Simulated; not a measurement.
# The gap of SbAs (honeycomb multilayer): a ladder of methods and an error budget, part 2 of 2

Wanted: the gap of SbAs (honeycomb multilayer) by functionals, hybrids and G0W0, carried to the basis limit, with what remains uncertain.

Density functionals, hybrids, G0W0, plane waves, PAW. Known limits of the many-body steps: not at the basis limit; coarse mesh for a sheet; no spin-orbit coupling.

So far. Step 4 (PBE+SOC): The gap stands −0.19 eV against PBE. Step 5 (HSE06): The gap stands +0.50 eV against PBE.

### 6. G0W0, 6×6×1 mesh, 230 empty bands, screening to 36 eV, PAW set soft_1 files

Now the one-shot GW correction: screening in the RPA, then the self-energy of the levels asked for. This step takes PAW set soft_1 files.

This step: G0W0 on PBE, plane waves, PAW; PAW set soft_1.

Contents of input.yaml:

```yaml
crystal:
  lattice:
    - [3.8319398262, 0.0, 0.0]
    - [-1.9159699131, 3.3185572352, 0.0]
    - [0.0, 0.0, 37.0]
  atoms:
    - { symbol: As, position: [0.3333333333, 0.6666666667, 0.4474723202] }
    - { symbol: Sb, position: [0.6666666667, 0.3333333333, 0.4064877876] }
    - { symbol: As, position: [0.6666666667, 0.3333333333, 0.5935122124] }
    - { symbol: Sb, position: [0.3333333333, 0.6666666667, 0.5525328029] }
  periodic: [true, true, false]
kpoints:
  mp_grid: { grid: [6, 6, 1] }
hamiltonian:
  xc: pbe
  pseudopotentials: { kind: paw, paw: { folder: soft_1 } }
scf:
  occupations: { method: fixed }
gw:
  n_empty_bands: 230
  ecut_chi: 36
  qp_bands: [v2, c2]
  qp_kpoints: band_edges
  screening: { model: contour_deformation }
```

Command:

```bash
$ dft run input.yaml --threads 4 --pin off --max-ram 17510MiB --backend cpu --events-out ev --progress --plain --runs-dir out
```

Numbers of over 12 decimals in the logs are rounded to 6 here.

Output:

```text
[...]
Crystal: 4 atoms, lattice volume = 470.511 Å³
Basis set: ecut = 420 eV, 9147 PW (Γ)
Bands: 36, of which v1, the nominal top of the filled ones, is band 30 counted from 1 (29 counted from 0)
Symmetry: 6 space group operations
[...]
k-points: 7 of 36 (time reversal used)
[...]
1    32     -2.7899    -8.7585    -3.1795   -12.5695  0.7376    -2.1422    -2.1585  root
[...]
6    29     -6.9028   -14.9522     2.0085   -12.7367  0.6935    -7.1107    -7.1099  root
     6    30     -6.5619   -14.9830     1.8249   -12.9947  0.7075    -6.7262    -6.7253  root
     6    31     -3.7078    -7.1413    -2.8858   -10.4093  0.7425    -3.3215    -3.3257  root
     6    32     -3.1987    -7.5360    -3.0306   -11.0259  0.7338    -2.7318    -2.7394  root
[key lines of the parts left out:]
SCF converged after 11 iterations
Free energy (F): -22681.185622 eV
Fermi energy:    -4.972508 eV
```

Wall time 3.4 min (4 threads of Arm Neoverse N1, shared host); peak memory 2.7 GiB; 13 min of CPU time.

This step gave:

```
bands summed                                 : 260
plane waves in the screening matrix          : 211
G0W0 gap on the mesh                         : 1.455 eV
k of the valence top                         : 0, 0, 0
k of the conduction bottom                   : 0, 0.3333, 0
starting gap on the mesh                     : 1.051 eV
least direct G0W0 gap on the computed points : 2.209 eV
```

The gap on the mesh goes from 1.05 eV to 1.46 eV, a correction of +0.40 eV. Between the two edge states, bare exchange in place of the xc potential would open the gap by 4.44 eV, and correlation takes back 4.03 eV.

### 7. G0W0, 6×6×1 mesh, 559 empty bands, screening to 65 eV, PAW set soft_1 files

Another rung: the empty bands reach about as high as the screening cutoff, so the two stay in balance.

input.yaml, as its differences from that of step 6:

```diff
@@ -18,5 +18,6 @@
   occupations: { method: fixed }
+  convergence: { dr2_threshold: 1.0e-10 }
 gw:
-  n_empty_bands: 230
-  ecut_chi: 36
+  n_empty_bands: 559
+  ecut_chi: 65.0
   qp_bands: [v2, c2]
```

Output:

```text
[...]
Crystal: 4 atoms, lattice volume = 470.511 Å³
Basis set: ecut = 420 eV, 9147 PW (Γ)
Bands: 36, of which v1, the nominal top of the filled ones, is band 30 counted from 1 (29 counted from 0)
Symmetry: 6 space group operations
[...]
k-points: 7 of 36 (time reversal used)
[...]
SCF iter  15: F=-22681.185622 eV  HF=-22681.185622 eV  |F-HF|=2.11e-10  |Δ(HF+E_count)|=  6.91e-11  Δρ=3.43e-8  dr2=2.20e-11  ethr=1.00e-12  ⟨swp⟩=16.0  Hψ=1313  notcnv=0
SCF 1 converged in 15 iterations: F = -22681.185622 eV  dr2 = 2.20e-11
[...]
G₀W₀ screening: q 1/7
[... further progress lines ...]
SCF converged after 15 iterations
Free energy (F): -22681.185622 eV
[...]
Internal energy: -22681.185622 eV  (E = F + TS)
E sigma→0 (E₀):  -22681.185622 eV
Fermi energy:    -4.972510 eV
[...]
--- Band table (eV; the first three rows and the last of 7) ---
  k-point 0: bands = [... 26 lower, -5.1841, -5.1627, -4.9725, -4.9725, -3.4259, -2.9185, -1.8657, -1.8657, ... 2 higher]
  k-point 1: bands = [... 26 lower, -6.1036, -5.7685, -5.5581, -5.0550, -3.1269, -2.7900, -1.5740 (-1.5740°), -1.3855 (-1.3855°), ... 2 higher]
  k-point 2: bands = [... 26 lower, -6.5629, -6.3536, -6.2529, -5.6005, -3.9214, -3.3262, -1.9004, -1.2488, ... 2 higher]
  k-point 6: bands = [... 26 lower, -7.5006, -7.1107, -6.9029, -6.5619, -3.7079, -3.1988, -1.6622, -1.5318, ... 2 higher]
  ° read free of the cell's end (the report's vacuum.weakly_bound_levels)
[...]
0    29     -4.9725   -15.6636     0.9015   -14.4369  0.7301    -5.3005    -5.2977  root
     0    30     -4.9725   -15.6636     0.9015   -14.4369  0.7301    -5.3005    -5.2977  root
     0    31     -3.4259    -9.4110    -3.3005   -13.1632  0.7506    -2.9684    -2.9741  root
     0    32     -2.9185    -9.6439    -3.5200   -13.6602  0.7414    -2.4140    -2.4222  root
     1    29     -5.5581   -15.4726     1.0952   -14.0149  0.7247    -5.9247    -5.9205  root
     1    30     -5.0550   -14.0114     1.0057   -12.5697  0.7242    -5.4966    -5.4909  root
     1    31     -3.1269    -8.8138    -3.2978   -12.4969  0.7383    -2.7369    -2.7417  root
     1    32     -2.7900    -8.7585    -3.4098   -12.5695  0.7345    -2.3831    -2.3887  root
     2    29     -6.2529   -14.4456     1.4932   -12.4770  0.7083    -6.7392    -6.7283  root
     2    30     -5.6005   -14.5982     1.0712   -13.1345  0.7190    -5.9985    -5.9931  root
     2    31     -3.9214    -7.9297    -2.9615   -11.1387  0.7465    -3.6724    -3.6739  root
     2    32     -3.3262    -8.2917    -3.1293   -11.7176  0.7371    -3.0268    -3.0296  root
     3    29     -6.6623   -15.5067     1.6002   -13.4815  0.7107    -7.0945    -7.0873  root
     3    30     -6.3736   -14.3535     1.4144   -12.4931  0.7047    -6.8282    -6.8195  root
     3    31     -3.5215    -8.2835    -3.2154   -11.8013  0.7415    -3.2164    -3.2190  root
     3    32     -3.2024    -8.0926    -3.2270   -11.6054  0.7357    -2.9140    -2.9166  root
     4    29     -6.0008   -14.1391     1.4288   -12.2234  0.6991    -6.4926    -6.4877  root
     4    30     -5.1731   -14.6988     1.0345   -13.2617  0.7230    -5.5804    -5.5756  root
     4    31     -2.8813    -8.2119    -3.2020   -11.7165  0.7350    -2.5757    -2.5787  root
     4    32     -2.4084    -8.4854    -3.3986   -12.2461  0.7237    -2.0412    -2.0463  root
     6    29     -6.9029   -14.9523     1.7399   -12.7367  0.6937    -7.3855    -7.3786  root
     6    30     -6.5619   -14.9830     1.5490   -12.9947  0.7047    -7.0083    -7.0012  root
     6    31     -3.7079    -7.1414    -3.0446   -10.4093  0.7411    -3.4832    -3.4845  root
     6    32     -3.1988    -7.5360    -3.2071   -11.0259  0.7322    -2.9132    -2.9159  root
```

It took 17 min on 4 threads; peak memory 7.1 GiB.

This step gave:

```
bands summed                                 : 589
plane waves in the screening matrix          : 595
q-points in the mesh                         : 36
G0W0 gap on the mesh                         : 1.624 eV
k of the valence top                         : 0, 0, 0
k of the conduction bottom                   : 0, 0.3333, 0
starting gap on the mesh                     : 1.051 eV
Z at the valence top                         : 0.7301
Z at the conduction bottom                   : 0.7465
least direct G0W0 gap on the computed points : 2.319 eV
```

Against the run with 6×6×1 mesh, 230 empty bands, screening to 36 eV, PAW set soft_1 files, the gap moves by +0.17 eV.

Limits: finite bands, cutoff and mesh; coarse mesh for a sheet; no spin-orbit coupling. v1 is the top filled band, c1 the lowest empty one. The levels before and after the correction (eV, zero at the valence-band top of each column):

```tsv
	conduction bottom	valence top
Kohn-Sham	1.05	0.00
G0W0	1.62	0.00
```

```tsv
	level	occupation	energy (eV)
Kohn-Sham	Γ v2-v1	2	0.000
Kohn-Sham	Γ c1	0	1.547
Kohn-Sham	Γ c2	0	2.054
Kohn-Sham	(0 0.333 0) v2	2	-1.280
Kohn-Sham	(0 0.333 0) v1	2	-0.628
Kohn-Sham	(0 0.333 0) c1	0	1.051
Kohn-Sham	(0 0.333 0) c2	0	1.646
G0W0	Γ v2-v1	2	0.000
G0W0	Γ c1	0	2.324
G0W0	Γ c2	0	2.875
G0W0	(0 0.333 0) v2	2	-1.431
G0W0	(0 0.333 0) v1	2	-0.695
G0W0	(0 0.333 0) c1	0	1.624
G0W0	(0 0.333 0) c2	0	2.268
```

The parts of the quasiparticle energy at the two band edges (eV; QP = start + Σx + Σc − Vxc):

```tsv
run	edge	start	Σx	Σc	Vxc	Z	QP
260 bands	valence top	-4.97	-15.66	1.25	-14.44	0.73	-4.95
260 bands	conduction bottom	-3.92	-7.93	-2.78	-11.14	0.75	-3.49
589 bands	valence top	-4.97	-15.66	0.90	-14.44	0.73	-5.30
589 bands	conduction bottom	-3.92	-7.93	-2.96	-11.14	0.75	-3.67
```

### 8. The ladder

Times are wall times on 4 threads of Arm Neoverse N1, shared host, good to a factor of about two. G0W0 rows are gaps on the mesh, lowered by the amount that the mesh misses the start's edges, a rough step that assumes the same correction there.

```tsv
level	gap (eV)	least direct gap (eV)	time
PBE	1.05	1.48	17 s
PBE+SOC	0.86	1.36	53 s
HSE06	1.55	2.02	4.8 min
G0W0@PBE (230 empty bands)	1.46	-	3.4 min
G0W0@PBE (559 empty bands)	1.62	-	17 min
```

### 9. Adding up the best estimate

```tsv
term	eV	running total (eV)
G0W0 on the mesh, top rung	1.624	1.624
to the limit, by a line in one over the bands through the two top rungs	+0.133	1.757
spin-orbit change, from PBE	−0.193	1.563
```

### 10. What came out

- PBE gap: 1.05 eV, indirect
- HSE06: 1.55 eV
- G0W0, top rung on the mesh: 1.62 eV
- best estimate, G0W0@PBE with spin-orbit change: 1.56 eV
- GW settings of the top rung: 6×6×1 mesh, 559 empty bands, screening to 65 eV, PAW set soft_1 files
- known limits: one-shot GW, static lattice; one k mesh, untested; coarse mesh for a sheet

The best estimate for G0W0@PBE is 1.56 eV, indirect by PBE+SOC, against 0.86 eV at the start (both with spin-orbit coupling). The limit rests on the two highest rungs, unchecked by another pair. Among the functionals HSE06 comes nearest: −0.20 eV from the estimate without its spin-orbit term (1.76 eV). All runs took 27 min, 76 % of it in G0W0. The mesh in the plane is coarse for a sheet; gap and any exciton binding can still move on denser ones.

[Paths, hosts, dates, memory and timing lines, banners, echoed tables and standing remarks are left out of the program output.]

[Logs are printed without paths, hosts, clocks, repeated set-up lines and the standing remarks that a program may print on its own settings, such as how far it seeks lower states.]

[Runs of the session that timed out or met a known fault of the program may be left out.]

[Cells called generated may have been cut or substituted from an entry of the Crystallography Open Database or the Materials Project.]

[Hosts, paths, dates, database ids (printed as entryN), source tags and the programs' standing remarks are cut or masked in the printed files.]
